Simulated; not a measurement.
# Kohn anomalies in NbRe2 in the C11b ordering

Aim: see how the phonons of NbRe2 in the C11b ordering along the first symmetry line respond to the electronic smearing. The first relaxation steps of the session are not shown, so no cell shown is the starting entry, unless a step says so.

Program: an electronic-structure code. Level of theory: DFT PBEsol, scalar-relativistic, plane waves, PAW. Results are calculated unless marked as measured.

The structure was built from a prototype and need not be the compound's stable phase.

**1. The cell after earlier relaxation steps**

It takes space group I4/mmm (No. 139, tetragonal). The conventional cell has a = 3.144 Å, b = 3.144 Å, c = 9.417 Å, α = 90.00°, β = 90.00°, γ = 90.00°. Nearest to Nb lie 8 Re at 2.72 Å. Re has 4 Re at 2.72 Å and 4 Nb at 2.72 Å nearest. Farther neighbours are not listed.

**2. Tight relaxation**

Residual forces and stress shift phonon frequencies, so the cell is relaxed again, with tight thresholds and the mesh and smearing of this input. Earlier relaxation steps are not shown.

input.yaml

```yaml
crystal:
  lattice:
    - [3.1441954839, 0.0, 0.0]
    - [0.0, 3.1441954839, 0.0]
    - [1.572097742, 1.572097742, 4.7082901822]
  atoms:
    - { symbol: Nb, position: [0.0, 0.0, 0.0] }
    - { symbol: Re, position: [0.6667818635, 0.6667818635, 0.6664362731] }
    - { symbol: Re, position: [0.3332181365, 0.3332181365, 0.3335637269] }
kpoints:
  mp_grid: { grid: [10, 10, 10] }
hamiltonian:
  xc: pbesol
scf:
  occupations: { method: methfessel_paxton, width: 0.2 }
output:
  forces: true
  stress: true
  eigenvalues: true
relax:
  adjacent_minimum: "off"
  f_tol: 0.001
  max_steps: 60
  cell: { stress_tol: 0.01 }
```

The run is started by

```sh
dft run input.yaml --threads 4 --pin off --max-ram 8192MiB --backend cpu --events-out ev --progress --plain --runs-dir out
```

Numbers of over 12 decimals in the logs are rounded to 6 here.

Log:

```text
[the first part of the log is left out]
  E_paw        = -20079.561169  (= ΣΔE_a)
  E_vpaw       = -399.910980  (= ΣTr[D̂ρ^β])
  E_aug_tail   = -0.000131  (compensation charges beyond the density's cutoff)
  E_ewald      = -5149.262918
  E_core_change = 0.655232  (= ΣΔE_core)
  E_smearing   = -0.003774  (= −TS)
  E_closure    = 0.000000  (closes the sum)
  Σ components = -25969.985771   (vs F -25969.985771, Δ=0.00e0)
--- Forces (eV/Å), atoms counted from 1 ---
  atom   1  Nb     0.00000000     0.00000000     0.00000000
  atom   2  Re    -0.00000000    -0.00000000    -0.00080142
  atom   3  Re     0.00000000     0.00000000     0.00080142
  max |Σ_I F_I| component: 1.58e-30 eV/Å
--- Stress (GPa, compression-positive) ---
        0.001809       0.000000      -0.000000
        0.000000       0.001809      -0.000000
       -0.000000      -0.000000      -0.003093
  P = ⅓ Tr σ = 0.0002 GPa (0.002 kbar)
--- Band table (eV; the first three rows and the last of 102) ---
  k-point 0: bands = ["-57.7821", "-57.6896", "-32.1771", "-19.8407", "-19.7346", "-19.7346", "-19.4057", "-19.3771", "-19.3771", "-8.3980", "-8.1230", "-8.1230", "13.2909", "17.3646", "17.7118", "18.1492", "18.1841", "20.6236", "20.6236", "20.6516", "22.6031", "22.6031", "23.6446", "23.6446", "24.1036", "24.1686"]
  k-point 1: bands = ["-57.7818", "-57.6899", "-32.1772", "-19.8346", "-19.7360", "-19.7360", "-19.4110", "-19.3758", "-19.3758", "-8.4008", "-8.1229", "-8.1229", "13.3941", "17.1509", "17.5011", "18.1719", "18.4540", "20.6040", "20.6040", "20.6932", "22.3136", "22.3136", "23.9551", "24.0646", "24.0646", "24.1137"]
  k-point 2: bands = ["-57.7810", "-57.6907", "-32.1776", "-19.8176", "-19.7392", "-19.7392", "-19.4257", "-19.3724", "-19.3724", "-8.4081", "-8.1225", "-8.1225", "13.6940", "16.8340", "17.1047", "17.9471", "19.0396", "20.5525", "20.5525", "20.8146", "21.8936", "21.8936", "23.5048", "23.7046", "24.1610", "24.8655"]
  k-point 101: bands = ["-57.7248", "-57.7216", "-32.1011", "-19.9769", "-19.9708", "-19.6377", "-19.5492", "-19.4579", "-19.4513", "-8.4874", "-8.4872", "-8.3403", "16.5797", "17.0816", "18.4278", "18.4503", "19.2837", "19.3256", "19.6256", "21.9666", "22.6522", "23.8594", "24.0106", "24.2318", "24.3013", "25.8160"]
--- Relaxed structure (3 steps of the walk, 2 accepted, 1 SCFs on fresh bases) ---
  F+E_penalty+E_count = -25969.98577056 eV   max|allowed force component| = 8.014e-4 eV/Å   (the final SCF, on the basis selected at the relaxed cell)
  cell:  # Å, volume = 46.5459 Å³
    - [3.144848, 0, -1.669841656009059e-11]
    - [0, 3.144848, -1.6698416627299783e-11]
    - [1.572424, 1.572424, 4.706331]
  atoms:
    - { symbol: Nb, position: [0, 0, 0] }
    - { symbol: Re, position: [0.666718, 0.666718, 0.666565] }
    - { symbol: Re, position: [0.333282, 0.333282, 0.333435] }
```

Elapsed: 3.3 s, on 4 threads of Intel Xeon 6975P-C (Granite Rapids), shared host; peak memory 0.5 GiB.

Little changed from the start: no atom moved by 0.005 Å and no cell edge by 0.1 %.

This step gave:

```yaml
pressure: 1.75e-4 GPa
volume_per_atom: 15.52 Å³
metallic_on_mesh: yes
gap_on_the_k_mesh: 0 eV
```

The largest force is now 8.0e-4 eV/Å and the largest stress component 0.0031 GPa, small enough for phonons.

**3. Wavevectors along a line: Fermi–Dirac smearing of 0.1 eV**

The smearing blurs the Fermi surface that screens the phonons; a Fermi–Dirac width is an electronic temperature.

input.yaml

```yaml
crystal:
  lattice:
    - [3.1448479873, 0.0, 0.0]
    - [0.0, 3.1448479873, 0.0]
    - [1.5724239937, 1.5724239937, 4.7063309552]
  atoms:
    - { symbol: Nb, position: [0.0, 0.0, 0.0] }
    - { symbol: Re, position: [0.6667176947, 0.6667176947, 0.6665646107] }
    - { symbol: Re, position: [0.3332823053, 0.3332823053, 0.3334353893] }
kpoints:
  mp_grid: { grid: [16, 16, 16] }
hamiltonian:
  xc: pbesol
scf:
  occupations: { method: fermi_dirac, width: 0.1 }
output:
  eigenvalues: true
phonons:
  method: dfpt
  qpoints:
    - [0, 0, 0]
    - [0.0625, 0.0625, 0.0625]
    - [0.1875, 0.1875, 0.1875]
    - [0.3125, 0.3125, 0.3125]
    - [0.4375, 0.4375, 0.4375]
```

Log:

```text
[...]
Crystal: 3 atoms, lattice volume = 46.546 Å³
Basis set: ecut = 420 eV, 915 PW (Γ), exchange–correlation on 72×72×72 points (8 copies of the dense FFT grid, shifted against one another)
Bands: 26, of which v1, the nominal top of the filled ones, is band 22 counted from 1 (21 counted from 0)
Symmetry: 16 space group operations
k-points: 349 of 4096
[...]
SCF iter   1: F=—  HF=-25970.024431 eV  |F-HF|=—  |Δ(HF+E_count)|=         —  Δρ=5.19e-3  dr2=6.06e-3  ethr=1.77e-3  ⟨swp⟩=5.0  Hψ=33542  notcnv=0
[...]
SCF iter   8: F=-25970.024572 eV  HF=-25970.024572 eV  |F-HF|=1.09e-11  |Δ(HF+E_count)|=  1.46e-11  Δρ=7.74e-8  dr2=1.99e-12  ethr=1.00e-12  ⟨swp⟩=5.3  Hψ=37458  notcnv=0
SCF 1 converged in 8 iterations: F = -25970.024572 eV  dr2 = 1.99e-12
[...]
NSCF: frozen V_eff on 349 k-points
[...]
DFPT response loops at q = (0, 0, 0) (fractional): preconditioner auto → Kerker (q_TF=auto, 2.693 Å⁻¹) (partly filled bands, converged f_vac=0.000); β = 1.00, the filter's whole step (`scf.mixing.beta` (0.50) is not read by the response loops under this deck's `scf.mixing.preconditioner`; to damp them name `kerker` or `kerker_dos`, under which they read `scf.mixing.beta`, and type it under 1.00, their step now; both keys bind the ground state too); Broyden in place of MSR1
[...]
phonons.qpoints, q = [0.0625, 0.0625, 0.0625]: its response loops start from zero, take more passes and end by a threshold: the memory limit or budget leaves too little room for the subspace of the ground state's own states beside the solves, or none could be made (phonons.method)
[...]
SCF converged after 8 iterations
Free energy (F): -25970.024572 eV
[...]
Internal energy: -25969.947149 eV  (E = F + TS)
E sigma→0 (E₀):  -25969.985860 eV
Entropy (-TS):   -0.077423 eV (-25.808 meV/atom)
Fermi energy:    22.668522 eV
[...]
--- Band table (eV; the first three rows and the last of 349) ---
  k-point 0: bands = [... 18 lower, 20.6243, 20.6522, 22.6031, 22.6031, 23.6479, 23.6479, 24.1063, 24.1690]
  k-point 1: bands = [... 18 lower, 20.6165, 20.6685, 22.4676, 22.4676, 23.8346, 23.8346, 24.0792, 24.1098]
  k-point 2: bands = [... 18 lower, 20.5942, 20.7169, 22.2055, 22.2055, 23.8546, 24.0418, 24.1233, 24.2487]
  k-point 348: bands = [... 18 lower, 19.4407, 22.3155, 22.3155, 23.8708, 24.0010, 24.2326, 24.3020, 25.8229]
--- Phonons (Γ-DFPT): 4 representative perturbations + reference (Σ response iterations 12) ---
  ASR residual: 1.774e-3 → 0.000e0 eV/Å²; symmetrization residual: 1.995e-6 eV/Å²
  ASR residual per site (eV/Å²): 7.52e-4 1.77e-3 1.77e-3
  Γ frequencies (cm⁻¹): 0.00 0.00 0.00 117.00 117.00 167.64 186.05 186.05 235.57
  non-analytic LO–TO correction: not included (Born effective charges unavailable; polar crystals: no LO–TO splitting at Γ)
--- Phonons (arbitrary-q DFPT): 5 explicit q-points ---
  q = [0, 0, 0] (of the zone-centre solve; hermiticity 2.63e-7, symmetrization 8.72e-11): -0.00 -0.00 -0.00 117.00 117.00 167.64 186.05 186.05 235.57
  q = [0.0625, 0.0625, 0.0625] (4 solved perturbations in 6672 linear systems a pass and spin channel, the states on 2176 of 4096 k-point pairs; hermiticity 1.36e-6, symmetrization 9.57e-10): 24.37 26.74 50.01 108.33 117.25 160.71 185.98 189.92 233.44
[...]
sum rule: each row above includes the acoustic sum rule's correction from the zone centre's row sums; it moved no ω² by more than (1.61 cm⁻¹)²
```

The job ended after 14 min (4 threads; peak memory 4.9 GiB).

Each wavevector solved by linear response. Table of frequency by |q| along the line; 7 of 9 lines:

| \|q\| along the line (Å⁻¹) | mode 1 (cm⁻¹) | mode 2 (cm⁻¹) | mode 3 (cm⁻¹) | mode 4 (cm⁻¹) | mode 5 (cm⁻¹) | mode 6 (cm⁻¹) | mode 7 (cm⁻¹) |
| --- | --- | --- | --- | --- | --- | --- | --- |
| 0.000 | 0 | 0 | 0 | 117 | 117 | 168 | 186 |
| 0.177 | 24.4 | 26.7 | 50.0 | 108 | 117 | 161 | 186 |
| 0.530 | 56.3 | 79.5 | 90.2 | 107 | 129 | 157 | 204 |
| 0.883 | 82.7 | 106 | 114 | 119 | 154 | 163 | 221 |
| 1.236 | 101 | 110 | 113 | 132 | 154 | 161 | 208 |

**4. Results**

| Property | Result |
| --- | --- |
| phonon run of the rows without a label of their own | PBEsol, k 16×16×16 |
| lowest branch at the last solved point, Fermi–Dirac 0.1 eV | 101 cm⁻¹ at \|q\| = 1.24 Å⁻¹ |

In words: Spin–orbit coupling, left out here, matters for Re. The structure was built by hand as an ordered model, and its stability against other phases was not tested.

[Logs are printed without paths, hosts, clocks, repeated set-up lines and the standing remarks that a program may print on its own settings, such as how far it seeks lower states.]

[Hosts, paths, dates, database ids (printed as entryN), source tags and the programs' standing remarks are cut or masked in the printed files.]
